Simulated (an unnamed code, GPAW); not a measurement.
**A 6-layer slab of Cu(111): converging a work function**

Wanted: a convergence study on the slab a 6-layer slab of Cu(111).

Method: unnamed-code plane waves; slab in vacuum with a dipole correction, relaxation, in the first sound run; inputs show where later runs differ, in GPAW 26.7.0 and the unnamed code.

Most raw output is cut from this account.

## Step 1: Set-up

The cell holds 6 atoms: 6 Cu. Its edges and angles: a = 2.553 Å, b = 2.553 Å, c = 24.421 Å, α = 90.0°, β = 90.0°, γ = 60.0°. Vacuum lies along c.

## Step 2: Relaxation

The atoms are relaxed first, since the surface dipole, and with it the work function, follows the positions of the outer layers. The lowest 3 atoms are held at bulk positions and keep their forces.

input.yaml reads:

```yaml
crystal:
  lattice:
    - [2.5526554801, 0.0, 0.0]
    - [1.27632774, 2.2106644929, 0.0]
    - [0.0, 0.0, 24.4211723589]
  atoms:
    - { symbol: Cu, position: [0.3333333333, 0.3333333333, 0.2866365258] }
    - { symbol: Cu, position: [0.6666666667, 0.6666666667, 0.3719819155] }
    - { symbol: Cu, position: [0.0, 0.0, 0.4573273052] }
    - { symbol: Cu, position: [0.3333333333, 0.3333333333, 0.5426726948] }
    - { symbol: Cu, position: [0.6666666667, 0.6666666667, 0.6280180845] }
    - { symbol: Cu, position: [0.0, 0.0, 0.7133634742] }
kpoints:
  mp_grid: { grid: [14, 14, 1] }
hamiltonian:
  xc: pbe
scf:
  occupations: { method: fermi_dirac, width: 0.1 }
efield:
  axis: 3
  dipole_correction: true
  ramp_width: 0.05
relax:
  f_tol: 0.02
  max_steps: 60
  constraints: [{ sites: [0, 1, 2] }]
output:
  write_potential: true
  write_density: true
  volumetric_format: npy
```

Command:

```bash
$ dft run input.yaml --threads 2 --pin off --max-ram 4096MiB --backend cpu --events-out ev --progress --plain --runs-dir out
```

Wall time 34 s (2 threads of Intel Xeon at 2.70GHz, shared host); peak memory 0.52 GiB.

Step by step:

```
step  energy less that of the first step (eV)  largest force component (eV/Å)
   1                                   0.0000                          0.0318
   2                                  -0.0003                          0.0184
```

Forces are held to the 6 operations that the run works with; a distortion that breaks them can't arise in this run.

The relaxed structure:

```cif
data_structure
_symmetry_space_group_name_H-M 'P 1'
_symmetry_Int_Tables_number 1
_cell_length_a 2.5527
_cell_length_b 2.5527
_cell_length_c 24.4212
_cell_angle_alpha 90.000
_cell_angle_beta 90.000
_cell_angle_gamma 60.000
_cell_volume 137.81
loop_
_atom_site_label
_atom_site_type_symbol
_atom_site_fract_x
_atom_site_fract_y
_atom_site_fract_z
_atom_site_occupancy
Cu1 Cu 0.33333 0.33333 0.28664 1
Cu2 Cu 0.66667 0.66667 0.37198 1
Cu3 Cu 0.00000 0.00000 0.45733 1
Cu4 Cu 0.33333 0.33333 0.54284 1
Cu5 Cu 0.66667 0.66667 0.62834 1
Cu6 Cu 0.00000 0.00000 0.71372 1
```

This step gave:

```
free energy             : -39750.1397 eV
smearing term TS        : 0.06703 eV
symmetry operations     : 6
upper work function     : 4.797 eV
lower work function     : 4.795 eV
dipole along the normal : -6.84e-5 e·Å
dipole field            : -8.99e-5 V/Å
vacuum level above      : 11.15 eV
vacuum level below      : 11.14 eV
```

The electrostatic potential energy of an electron (with the applied field's), less the Fermi level, planar mean oscillates, so the rows of the table below give means over windows of 2.1 Å about each position, cut where the curve ends. Its maxima inside the range that stand out by 2 % of the span (Å: eV): 8.0: -0.0516, 10.2: -0.100, 12.2: 0.0137, 14.2: -0.0901, 16.4: -0.0333. Its minima: 7.1: -17.2, 9.1: -17.5, 11.1: -17.4, 13.3: -17.4, 15.3: -17.5, 17.4: -17.2.

Electrostatic potential energy of an electron (with the applied field's), less the Fermi level, planar mean against z; means over each step:

```
z (Å)  electrostatic potential energy of an electron (with the applied field's), less the Fermi level, planar mean (eV)
 1.05                                                                                                              4.80
 3.15                                                                                                              4.79
 5.25                                                                                                              3.38
 7.35                                                                                                             -8.66
 9.45                                                                                                             -8.84
11.55                                                                                                             -8.77
13.65                                                                                                             -8.80
15.75                                                                                                             -8.81
17.85                                                                                                             -7.46
19.95                                                                                                              4.61
22.05                                                                                                              4.79
24.15                                                                                                              4.80
```

The valence density, planar mean oscillates, so the rows of the table below give means over windows of 2.04 Å about each position, cut where the curve ends. Its maxima inside the range that stand out by 2 % of the span (Å: e/Å³): 7.1: 4.60, 9.1: 4.72, 11.1: 4.65, 13.3: 4.66, 15.3: 4.71, 17.4: 4.57. Its minima: 8.0: 0.245, 10.2: 0.247, 12.2: 0.244, 14.2: 0.246, 16.4: 0.244.

Table of valence density, planar mean by z; means over each step:

```
z (Å)  valence density, planar mean (e/Å³)
 3.06                               1.7e-4
 5.10                               0.0323
 7.14                                 1.63
 9.18                                 1.64
11.22                                 1.64
13.26                                 1.64
15.30                                 1.64
17.34                                 1.63
19.38                               0.0283
21.42                               1.5e-4
```

The relaxation lowered the energy of the cell by 2.6e-4 eV.

## Step 3: The slab's potential

With the geometry fixed, the planar mean of the potential gives the vacuum level on each side.

This step: GPAW, PAW setups; slab in vacuum (GPAW 26.7.0).

run.py reads:

```python
import json
import numpy as np
from ase import Atoms
from gpaw import GPAW, PW

slab = Atoms(
    ['Cu', 'Cu', 'Cu', 'Cu', 'Cu', 'Cu'],
    positions=[
        [1.27633, 0.73689, 7.00000],
        [2.55266, 1.47378, 9.08423],
        [0.00000, 0.00000, 11.16847],
        [1.27633, 0.73689, 13.25678],
        [2.55266, 1.47378, 15.34491],
        [0.00000, -0.00000, 17.42983]],
    cell=[[2.55266, 0.0, 0.0], [1.27633, 2.21066, 0.0], [0.0, 0.0, 24.42117]],
    pbc=[True, True, False])

slab.calc = GPAW(mode=PW(400), xc='PBE', kpts={'size': (14, 14, 1), 'gamma': True},
                 occupations={'name': 'fermi-dirac', 'width': 0.1}, nbands='140%',
                 convergence={'density': 1e-05}, maxiter=200,
                 poissonsolver={'dipolelayer': 'xy'},
                 symmetry={'tolerance': 1e-3}, txt='slab.txt')
result = {}
energy = slab.get_potential_energy()
fermi = slab.calc.get_fermi_level()
v = slab.calc.get_electrostatic_potential().mean((0, 1)) - fermi
n = slab.calc.get_pseudo_density().mean((0, 1))
L = slab.cell[2, 2]
z = np.arange(len(v)) * L / len(v)
low, high = slab.positions[:, 2].min(), slab.positions[:, 2].max()
below, above = np.interp([low - 4.8, high + 4.8], z, v)
slopes = [np.interp(x, z, np.gradient(v, z)) for x in (low - 4.8, high + 4.8)]
eps = np.array([[slab.calc.get_eigenvalues(k, s) for k in range(len(slab.calc.get_ibz_k_points()))]
                for s in range(slab.calc.get_number_of_spins())]) - fermi
top, bottom = eps[eps < 0].max(), eps[eps > 0].min()
dipole = slab.get_dipole_moment()[2]
print(f'energy {energy:.4f} eV, Fermi level {fermi:.4f} eV, dipole {dipole:.5f} e A')
print(f'potential 4.8 A off the faces, from the Fermi level: lower {below:.4f} eV, upper {above:.4f} eV')
print(f'slope of the potential there: lower {slopes[0]:.5f}, upper {slopes[1]:.5f} eV/A')
print(f'nearest levels on the mesh: {top:.4f} and {bottom:.4f} eV')
print('magnetic moment', round(slab.get_magnetic_moment(), 3))
result.update(energy=energy, fermi=fermi, dipole=dipole, below=below, above=above, slopes=slopes, edges=[top, bottom],
              z=z.tolist(), v=v.tolist(), n=n.tolist(), positions=slab.positions.tolist(),
              forces=slab.get_forces(apply_constraint=False).tolist(), moments=slab.get_magnetic_moments().tolist())
json.dump(result, open('result.json', 'w'))
```

Command:

```bash
$ OMP_NUM_THREADS=1 OPENBLAS_NUM_THREADS=1 python run.py
```

This step gave:

```yaml
dipole_along_the_normal: 7.56e-4 e·Å
levels_nearest_the_fermi_level_on_the_mesh: -0.02423, 0.01425 eV from the Fermi level
upper_work_function: 4.781 eV
lower_work_function: 4.780 eV
```

Table of electrostatic potential energy of an electron (without an applied field's), less the Fermi level, planar mean by z:

z (Å), electrostatic potential energy of an electron (without an applied field's), less the Fermi level, planar mean (eV) and a bar from the least value:
```
      0.0        4.8 ##############################
      0.5        4.8 ##############################
      1.0        4.8 ##############################
      1.5        4.8 ##############################
      2.0        4.8 ##############################
      2.5        4.8 ##############################
      3.0        4.8 ##############################
      3.5        4.8 ##############################
      4.0        4.8 ##############################
      4.5        4.7 ##############################
      5.0        4.5 ##############################
      5.5        3.9 #############################
      6.0        1.5 ##########################
      6.5       -7.1 ###############
      7.0      -18.9 
      7.5       -7.1 ###############
      8.0       -0.1 ########################
      8.5       -5.2 #################
      9.0      -18.5 #
      9.5       -9.8 ############
     10.0       -0.4 #######################
     10.5       -3.4 ####################
     11.0      -17.0 ##
     11.5      -12.4 ########
     12.0       -1.0 #######################
     12.5       -1.9 ######################
     13.0      -14.7 #####
     13.5      -15.0 #####
     14.0       -2.1 #####################
     14.5       -1.0 #######################
     15.0      -12.0 #########
     15.5      -17.3 ##
     16.0       -3.7 ###################
     16.5       -0.3 ########################
     17.0       -9.2 ############
     17.5      -18.6 
     18.0       -5.2 #################
     18.5        2.0 ###########################
     19.0        4.0 #############################
     19.5        4.6 ##############################
     20.0        4.7 ##############################
     20.5        4.8 ##############################
     21.0        4.8 ##############################
     21.5        4.8 ##############################
     22.0        4.8 ##############################
     22.5        4.8 ##############################
     23.0        4.8 ##############################
     23.5        4.8 ##############################
     24.0        4.8 ##############################
```

The pseudo valence density, planar mean oscillates, so the rows of the table below give means over windows of 2.04 Å about each position, cut where the curve ends. Its maxima inside the range that stand out by 2 % of the span (Å: e/Å³): 6.9: 2.32, 9.2: 2.34, 11.2: 2.42, 13.2: 2.42, 15.3: 2.32, 17.5: 2.34. Its minima: 8.1: 0.248, 10.2: 0.244, 12.2: 0.241, 14.2: 0.243, 16.3: 0.249.

Table of pseudo valence density, planar mean by z; means over each step:

z (Å), pseudo valence density, planar mean (e/Å³) and a bar:
```
     3.06       0.00 
     5.10       0.03 #
     7.14       0.94 ##############################
     9.18       0.95 ##############################
    11.22       0.95 ##############################
    13.26       0.95 ##############################
    15.30       0.95 ##############################
    17.34       0.94 ##############################
    19.38       0.03 #
    21.42       0.00
```

Force by atom:

```
atom  x (eV/Å)  y (eV/Å)  z (eV/Å)    size
 Cu1    0.0000    0.0000   -0.0596  0.0596
 Cu2    0.0000    0.0000   -0.0303  0.0303
 Cu3    0.0000    0.0000    0.0144  0.0144
 Cu4    0.0000    0.0000    0.0017  0.0017
 Cu5    0.0000    0.0000    0.0177  0.0177
 Cu6    0.0000    0.0000    0.0562  0.0562
```

The potential is flat to 0.001 eV/Å where it is read, so the vacuum is wide enough. The geometry is the other program's minimum; here the largest force on a free atom is 0.056 eV/Å.

## Step 4: Cutoff 200

The cutoff limits how sharply the smooth valence waves can vary, which tells mostly near the atoms.

run.py, as its differences from that of step 3:

```diff
@@ -17,3 +17,3 @@
 
-slab.calc = GPAW(mode=PW(400), xc='PBE', kpts={'size': (14, 14, 1), 'gamma': True},
+slab.calc = GPAW(mode=PW(200), xc='PBE', kpts={'size': (14, 14, 1), 'gamma': True},
                  occupations={'name': 'fermi-dirac', 'width': 0.1}, nbands='140%',
```

The run finished. A setting was moved off its sound value on purpose, so it serves as a test and not as the result.

The fault put into the input: a cutoff under that of the base run: the energy of the cell lies 14 eV from the base value, and the vacuum potential tilts (ecut = 200).

## Step 5: Cutoff 300

run.py, as its differences from that of step 4:

```diff
@@ -17,3 +17,3 @@
 
-slab.calc = GPAW(mode=PW(200), xc='PBE', kpts={'size': (14, 14, 1), 'gamma': True},
+slab.calc = GPAW(mode=PW(300), xc='PBE', kpts={'size': (14, 14, 1), 'gamma': True},
                  occupations={'name': 'fermi-dirac', 'width': 0.1}, nbands='140%',
```

The run finished. A setting was moved off its sound value on purpose, so it serves as a test and not as the result.

The fault put into the input: a cutoff under that of the base run: the energy of the cell lies 0.90 eV from the base value (ecut = 300).

The two runs compared:

```
                quantity  this run  sound run  difference
upper work function (eV)    4.7959     4.7813      0.0146
lower work function (eV)    4.7958     4.7803      0.0155
```

## Step 6: Cutoff 700: ecut = 700

run.py, as its differences from that of step 5:

```diff
@@ -17,3 +17,3 @@
 
-slab.calc = GPAW(mode=PW(300), xc='PBE', kpts={'size': (14, 14, 1), 'gamma': True},
+slab.calc = GPAW(mode=PW(700), xc='PBE', kpts={'size': (14, 14, 1), 'gamma': True},
                  occupations={'name': 'fermi-dirac', 'width': 0.1}, nbands='140%',
```

This step gave:

| Property | Result |
| --- | --- |
| dipole along the normal | 7.70e-4 e·Å |
| levels nearest the Fermi level on the mesh | -0.02458, 0.01389 eV from the Fermi level |
| upper work function | 4.774 eV |
| lower work function | 4.774 eV |

The electrostatic potential energy of an electron (without an applied field's), less the Fermi level, planar mean oscillates, so the rows of the table below give means over windows of 2.08 Å about each position, cut where the curve ends. Its maxima inside the range that stand out by 2 % of the span (Å: eV): 8.1: -0.0508, 10.1: -0.0657, 12.2: 0.00352, 14.3: -0.0313, 16.4: -0.0556. Its minima: 7.0: -19.0, 9.1: -19.1, 11.2: -19.1, 13.3: -19.1, 15.4: -19.0, 17.4: -19.0.

The electrostatic potential energy of an electron (without an applied field's), less the Fermi level, planar mean by z; means over each step:

```
z (Å)  electrostatic potential energy of an electron (without an applied field's), less the Fermi level, planar mean (eV)
 1.04                                                                                                                4.77
 3.12                                                                                                                4.77
 5.20                                                                                                                3.64
 7.28                                                                                                               -7.99
 9.36                                                                                                               -8.15
11.44                                                                                                               -8.11
13.52                                                                                                               -8.11
15.60                                                                                                               -8.15
17.68                                                                                                               -7.47
19.76                                                                                                                4.48
21.84                                                                                                                4.77
23.92                                                                                                                4.77
```

The pseudo valence density, planar mean oscillates, so the rows of the table below give means over windows of 2.12 Å about each position, cut where the curve ends. Its maxima inside the range that stand out by 2 % of the span (Å: e/Å³): 7.0: 2.43, 9.1: 2.42, 11.2: 2.36, 13.2: 2.35, 15.3: 2.40, 17.4: 2.43. Its minima: 8.0: 0.245, 10.1: 0.243, 12.2: 0.241, 14.3: 0.241, 16.4: 0.243.

Pseudo valence density, planar mean against z; means over each step:

```
z (Å)  pseudo valence density, planar mean (e/Å³)
 1.06                                           0
 3.18                                      2.5e-4
 5.30                                      0.0608
 7.42                                       0.923
 9.54                                       0.928
11.66                                       0.928
13.78                                       0.929
15.90                                       0.931
18.02                                       0.812
20.14                                     0.00419
22.26                                      1.9e-5
```

Force by atom:

```
atom  x (eV/Å)  y (eV/Å)  z (eV/Å)    size
 Cu1    0.0000    0.0000   -0.0679  0.0679
 Cu2    0.0000    0.0000   -0.0315  0.0315
 Cu3    0.0000    0.0000    0.0148  0.0148
 Cu4    0.0000    0.0000    0.0017  0.0017
 Cu5    0.0000    0.0000    0.0181  0.0181
 Cu6    0.0000    0.0000    0.0639  0.0639
```

The upper face's work function is 4.774 eV, against 4.781 eV in the first plane-wave PBE run at this geometry.

## Step 7: K mesh 5×5

The mesh in the plane samples the bands: a metal's Fermi level needs it dense, and band edges must lie on it.

run.py, as its differences from that of step 6:

```diff
@@ -17,3 +17,3 @@
 
-slab.calc = GPAW(mode=PW(700), xc='PBE', kpts={'size': (14, 14, 1), 'gamma': True},
+slab.calc = GPAW(mode=PW(400), xc='PBE', kpts={'size': (5, 5, 1), 'gamma': True},
                  occupations={'name': 'fermi-dirac', 'width': 0.1}, nbands='140%',
```

The run finished with changed settings (kpts = [5, 5]); it serves as a test.

The two runs compared:

```
                quantity  this run  sound run  difference
upper work function (eV)    4.9905     4.7813       0.209
lower work function (eV)    4.9902     4.7803       0.210
```

One result that differs is the lower work function, 4.99 eV against 4.78 eV.

## Step 8: K mesh 8×8

run.py, as its differences from that of step 7:

```diff
@@ -17,3 +17,3 @@
 
-slab.calc = GPAW(mode=PW(400), xc='PBE', kpts={'size': (5, 5, 1), 'gamma': True},
+slab.calc = GPAW(mode=PW(400), xc='PBE', kpts={'size': (8, 8, 1), 'gamma': True},
                  occupations={'name': 'fermi-dirac', 'width': 0.1}, nbands='140%',
```

The run finished with changed settings (kpts = [8, 8]); it serves as a test.

The two runs compared:

```
                quantity  this run  sound run  difference
upper work function (eV)    4.8656     4.7813      0.0843
lower work function (eV)    4.8651     4.7803      0.0848
```

One result that differs is the lower work function, 4.87 eV against 4.78 eV.

(Part 1 of 2 ends here.)

[Logs are printed without paths, hosts, clocks, repeated set-up lines and the standing remarks that a program may print on its own settings, such as how far it seeks lower states.]

[Hosts, paths, dates, database ids (printed as entryN), source tags and the programs' standing remarks are cut or masked in the printed files.]
